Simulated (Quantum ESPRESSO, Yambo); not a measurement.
# Excitons of BiP (buckled honeycomb monolayer) on ever denser meshes, part 4 of 4

Aim: the absorption spectrum of BiP (buckled honeycomb monolayer) with electron-hole interaction, and what each part of the kernel does.

Quantum ESPRESSO 7.5 and Yambo 5.3.0; PBE and many-body steps on it, plane waves. Known limits of the many-body steps: not at the basis limit; bindings not settled in the k mesh.

So far. Step 14 (k mesh (9×9×1)): The lowest state lies at 1.381 eV, 0.737 eV under the direct gap. Step 15 (Empty states on the mesh, 12×12×1 mesh, 54 bands): On this mesh the gap is 1.194 eV.

### 17. k mesh (12×12×1)

This step: Bethe-Salpeter equation on PBE with a scissors shift with spin-orbit coupling, plane waves, norm-conserving pseudopotentials.

Contents of bse10.in:

```
optics
bss
bse
em1s
dipoles
rim_cut
rim_w
RandQpts= 3000000
RandGvec= 100 RL
CUTGeo= "slab z"
RandGvecW= 9 RL
Chimod= "HARTREE"
BSKmod= "SEX"
BSEmod= "resonant"
BSSmod= "d"
BSENGexx= 30 Ry
BSENGBlk= 4 Ry
% BSEQptR
 1 | 1 |
%
% BSEBands
 23 | 32 |
%
% BEnRange
 0 | 5 | eV
%
% BDmRange
 0.1 | 0.1 | eV
%
BEnSteps= 101
% BLongDir
 1 | 0 | 0 |
%
% BndsRnXs
 1 | 54 |
%
NGsBlkXs= 4 Ry
% LongDrXs
 1 | 1 | 0 |
%
% KfnQP_E
 0.912 | 1.0 | 1.0 |
%
WRbsWF
```

Run with:

```console
OMP_NUM_THREADS=1 mpirun -n 4 yambo -F bse10.in -J bse10 -C bse10 > bse10.log
```

What it wrote:

```text
 Yambo, version 5.3.0

 [02] CORE Variables Setup
 =========================

  [... cell, symmetries and grids as in the set-up ...]

  [02.05] Energies & Occupations
  ==============================

  [X] === General ===
  [X] Electronic Temperature                        :  0.000000  0.000000 [eV K]
  [X] Bosonic    Temperature                        :  0.000000  0.000000 [eV K]
  [X] Finite Temperature mode                       : no
  [X] El. density                                   :  0.15277E+24 [cm-3]
[...]
< -Wc [G = 5,G`=0] > 0.426378E-5  0.00000 * < -Wc [G = 6,G`=0] > 0.176389E-4  0.00000
     < -Wc [G = 7,G`=0] > 0.176407E-4  0.00000 * < -Wc [G = 8,G`=0] >-0.178465E-5  0.00000
     < -Wc [G = 9,G`=0] >-0.178470E-5  0.00000

    [09.01.05.04] Screened interaction header I/O
    =============================================

    [09.01.05.05] Main kernel loop
    ==============================

    [09.01.05.06] Wave-Function Phases
    ==================================

    [BSE] WF phases found       :  85.26316 [o/o]

   [09.01.06] BSE solver(s) @q1
   ============================

   [09.01.07] Diago Solver @q1
   ===========================

 [12] Game Over & Game summary
```

Numbers from this step:

* transitions in the window: 3456
* direct gap of the transition levels: 2.118 eV
* lowest state: 1.488 eV
* first strong exciton (over a fiftieth of the strongest listed): 1.488 eV
* binding of the lowest state below the direct gap: 0.6299 eV

The lowest state lies at 1.488 eV, 0.630 eV under the direct gap.

Sheet polarisability (bohr); field along x; broadening 0.1 eV; transition window only. Limits: finite bands, cutoff and mesh; exciton not shown settled in the k mesh. Table of Im polarisability of the sheet by photon energy; read off at these points:

| photon energy (eV) | BSE | no electron-hole interaction |
| --- | --- | --- |
| 0.00 | 0.232 | 0.110 |
| 0.15 | 0.269 | 0.121 |
| 0.25 | 0.299 | 0.130 |
| 0.40 | 0.355 | 0.144 |
| 0.55 | 0.432 | 0.162 |
| 0.70 | 0.541 | 0.183 |
| 0.80 | 0.642 | 0.200 |
| 0.95 | 0.873 | 0.230 |
| 1.10 | 1.30 | 0.270 |
| 1.20 | 1.86 | 0.304 |
| 1.35 | 4.19 | 0.370 |
| 1.50 | 10.8 | 0.470 |
| 1.60 | 11.1 | 0.571 |
| 1.75 | 13.4 | 0.833 |
| 1.90 | 16.5 | 1.51 |
| 2.00 | 20.2 | 2.87 |
| 2.05 | 18.6 | 4.28 |
| 2.15 | 12.8 | 5.76 |
| 2.30 | 12.5 | 4.27 |
| 2.45 | 13.8 | 4.48 |
| 2.55 | 15.1 | 6.75 |
| 2.70 | 18.5 | 13.2 |
| 2.80 | 28.0 | 13.8 |
| 2.85 | 26.9 | 14.9 |
| 2.95 | 18.3 | 14.4 |
| 3.10 | 12.5 | 11.7 |
| 3.25 | 13.5 | 11.1 |
| 3.40 | 9.99 | 12.5 |
| 3.50 | 11.0 | 18.3 |
| 3.65 | 9.41 | 18.3 |
| 3.80 | 7.81 | 16.7 |
| 3.90 | 6.73 | 19 |
| 4.05 | 5.90 | 14.1 |
| 4.20 | 5.59 | 14.0 |
| 4.30 | 5.47 | 13.9 |
| 4.45 | 4.95 | 11.1 |
| 4.60 | 4.03 | 11.8 |
| 4.75 | 4.28 | 10.5 |
| 4.85 | 3.55 | 8.66 |
| 5.00 | 2.90 | 7.26 |

The window of bands is narrower than in the first exciton run, so this row is not like for like with it.

### 18. The runs together

| run | mesh | transitions | broadening (eV) | direct gap (eV) | lowest state (eV) | binding (eV) | tallest peak (eV) | height |
| --- | --- | --- | --- | --- | --- | --- | --- | --- |
| excitons | 6×6×1 | 2160 | 0.1 | 2.118 | 1.251 | 0.867 | 2.65 | 27.8 |
| levels from G0W0 | 6×6×1 | 864 | 0.1 | 2.118 | 1.258 | 0.860 | 2.75 | 28.3 |
| beyond Tamm-Dancoff | 6×6×1 | 864 | 0.1 | 2.118 | 1.253 | 0.864 | 2.65 | 25.5 |
| finite momentum (q 2) | 6×6×1 | 864 | 0.1 | - | 1.506 | - | 4.65 | 0.323 |
| finite momentum (q 3) | 6×6×1 | 864 | 0.1 | - | 1.241 | - | - | - |
| RPA with local fields (no direct term) | 6×6×1 | 2160 | 0.1 | 2.118 | - | - | 3.90 | 26.6 |
| k mesh (9×9×1) | 9×9×1 | 2916 | 0.1 | 2.118 | 1.381 | 0.737 | 2.80 | 26.7 |
| k mesh (12×12×1) | 12×12×1 | 3456 | 0.1 | 2.118 | 1.488 | 0.630 | 2.80 | 28.0 |

### 19. Outcome

```json
{
  "excitons": "lowest state 1.251 eV (not settled in the k mesh)",
  "levels from G0W0": "lowest state 1.258 eV (not settled in the k mesh)",
  "beyond Tamm-Dancoff": "lowest state 1.253 eV (not settled in the k mesh)",
  "finite momentum (q 2)": "lowest state 1.506 eV (not settled in the k mesh)",
  "finite momentum (q 3)": "lowest state 1.241 eV (not settled in the k mesh)",
  "RPA with local fields (no direct term)": "tallest peak 3.9 eV",
  "k mesh (9×9×1)": "lowest state 1.381 eV (not settled in the k mesh)",
  "k mesh (12×12×1)": "lowest state 1.488 eV (not settled in the k mesh)"
}
```

In words: On the 6×6×1 mesh the lowest exciton lies at 1.251 eV, 0.867 eV below the direct gap. Levels from G0W0, against «excitons (6×6×1)»: the lowest state moves by +0.007 eV (keys changed: BSEBands, KfnQP_E, BEnRange, BEnSteps and the band window). Beyond Tamm-Dancoff, against «excitons (6×6×1)»: the lowest state stays within 0.01 eV (keys changed: BSEBands, BSEmod, BEnRange, BEnSteps and the band window). Finite momentum (q 2), against «excitons (6×6×1)»: the lowest state moves by +0.256 eV (keys changed: BSEBands, BSEQptR, BEnRange, BEnSteps and the band window). Finite momentum (q 3), against «excitons (6×6×1)»: the lowest state moves by −0.010 eV (keys changed: BSEBands, BSEQptR, BEnRange, BEnSteps and the band window). RPA with local fields (no direct term), against «excitons (6×6×1)»: the tallest peak goes from 2.65 eV to 3.90 eV (keys changed: BSKmod, BSSmod and BSHayTrs). k mesh (9×9×1), against «excitons (6×6×1)»: the lowest state moves by +0.130 eV (keys changed: BndsRnXs, NGsBlkXs, BSEBands, BSENGBlk, BEnRange, BEnSteps, the mesh and the band window). k mesh (12×12×1), against «k mesh (9×9×1)»: the lowest state moves by +0.107 eV (keys changed: BSEBands, BEnRange, BEnSteps, the mesh and the band window). A rigid shift treats all transitions alike. In the G0W0 table the openings from the upper filled bands to the empty bands at the same k run from +0.90 to +1.35 eV (median +1.09), where the shift is +0.91 eV, so peaks stand off by such differences. Lines within a few meV of each other can be one level split by numerical noise, or distinct levels. Screening is static and electronic alone, and only transitions inside the band window count.

[Paths, hosts, dates, memory and timing lines, banners, echoed tables and standing remarks are left out of the program output.]

[Logs are printed without paths, hosts, clocks, repeated set-up lines and the standing remarks that a program may print on its own settings, such as how far it seeks lower states.]

[Runs of the session that timed out or met a known fault of the program may be left out.]

[Hosts, paths, dates, database ids (printed as entryN), source tags and the programs' standing remarks are cut or masked in the printed files.]
